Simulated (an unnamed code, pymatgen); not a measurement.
**Indexing a powder pattern**

Radiation: neutrons of λ = 1.225 Å. One phase. It contains Pd, Sc and N. Its calculated density is 8.21 g/cm³.

Simulated with pymatgen: kinematic powder neutron diffraction, constant wavelength, bound coherent scattering lengths of natural elements, Lorentz factor 1/(sin² θ cos θ), nuclear scattering alone; isotropic B of 0.98 Å² (Pd), 1.01 Å² (Sc) and 1.36 Å² (N). Listed are the 25 strongest lines between 10° and 80°, the first 20.

```tsv
2θ (°)	I
14.638	1.9
23.773	4.8
25.494	44.9
28.031	9.6
29.522	23.3
35.137	100.0
38.250	13.4
39.394	0.4
44.937	13.4
46.532	7.0
48.654	14.6
51.462	43.9
52.374	37.3
55.720	16.6
57.942	11.8
58.287	3.8
60.449	4.2
61.270	5.3
66.682	4.0
68.378	10.4
```

Q: What are the crystal system, the lattice parameters and the possible space groups?

A cell with hexagonal axes accounts for every line: 1/d² = 4(h² + hk + k²)/(3a²) + l²/c². Least squares over the listed lines gives 4/(3a²) = 0.043259 and 1/c² = 0.113085 Å⁻².

| 2θ (°) | 1/d² obs | hkl | 1/d² calc |
| --- | --- | --- | --- |
| 14.638 | 0.04326 | 100 | 0.04326 |
| 23.773 | 0.11309 | 001 | 0.11308 |
| 25.494 | 0.12977 | 110 | 0.12978 |
| 28.031 | 0.15634 | 101 | 0.15634 |
| 29.522 | 0.17304 | 200 | 0.17303 |
| 35.137 | 0.24286 | 111 | 0.24286 |
| 38.250 | 0.28612 | 201 | 0.28612 |
| 39.394 | 0.30281 | 210 | 0.30281 |
| 44.937 | 0.38933 | 300 | 0.38933 |
| 46.532 | 0.41589 | 211 | 0.41590 |
| 48.654 | 0.45234 | 002 | 0.45234 |
| 51.462 | 0.50241 | 301 | 0.50241 |
| 52.374 | 0.51911 | 220 | 0.51910 |
| 55.720 | 0.58211 | 112 | 0.58211 |
| 57.942 | 0.62537 | 202 | 0.62537 |
| 58.287 | 0.63218 | 221 | 0.63219 |
| 60.449 | 0.67545 | 311 | 0.67545 |
| 61.270 | 0.69213 | 400 | 0.69214 |
| 66.682 | 0.80522 | 401 | 0.80522 |
| 68.378 | 0.84167 | 302 | 0.84167 |

Cell: a = 5.5518 Å, c = 2.9737 Å; volume 79.4 Å³.

In the true structure no condition holds for general hkl: the lattice is primitive. The space group sets no further condition on zones or rows. Absences alone leave P3, P-3, P312, P321, P3m1, P31m, P-31m, P-3m1, P6, P-6, P6/m, P622, P6mm, P-6m2, P-62m and P6/mmm; intensities must choose among them.

The cell's mass is ρV/1.6605 = 392 u, which 1 × ScPd3N2 (392.23 u each) matches.

The pattern was computed from this structure, ScPd3N2, P6/mmm (no. 191):

| site | atom | x | y | z |
| --- | --- | --- | --- | --- |
| 3g | Pd | 0 | 1/2 | 1/2 |
| 1a | Sc | 0 | 0 | 0 |
| 2c | N | 2/3 | 1/3 | 0 |

The structure is made up (other elements in a known structure type) and was relaxed with DFT (r2SCAN) in that symmetry; it need not be stable.

Measured cost of the runs behind these results (ScPd3N2), all on 4 threads of Arm Neoverse V2, shared host:

| program | run | level | atoms | k-mesh | cutoff | wall time |
| --- | --- | --- | --- | --- | --- | --- |
| pymatgen | neutron powder pattern | – | – | – | – | 1.2 s |
| unnamed code | cell relaxation | r2SCAN | 6 | 6×6×8 | 500 eV | 24 s |

[Logs are printed without paths, hosts, clocks, repeated set-up lines and the standing remarks that a program may print on its own settings, such as how far it seeks lower states.]

[A formula made up here can match a known compound.]
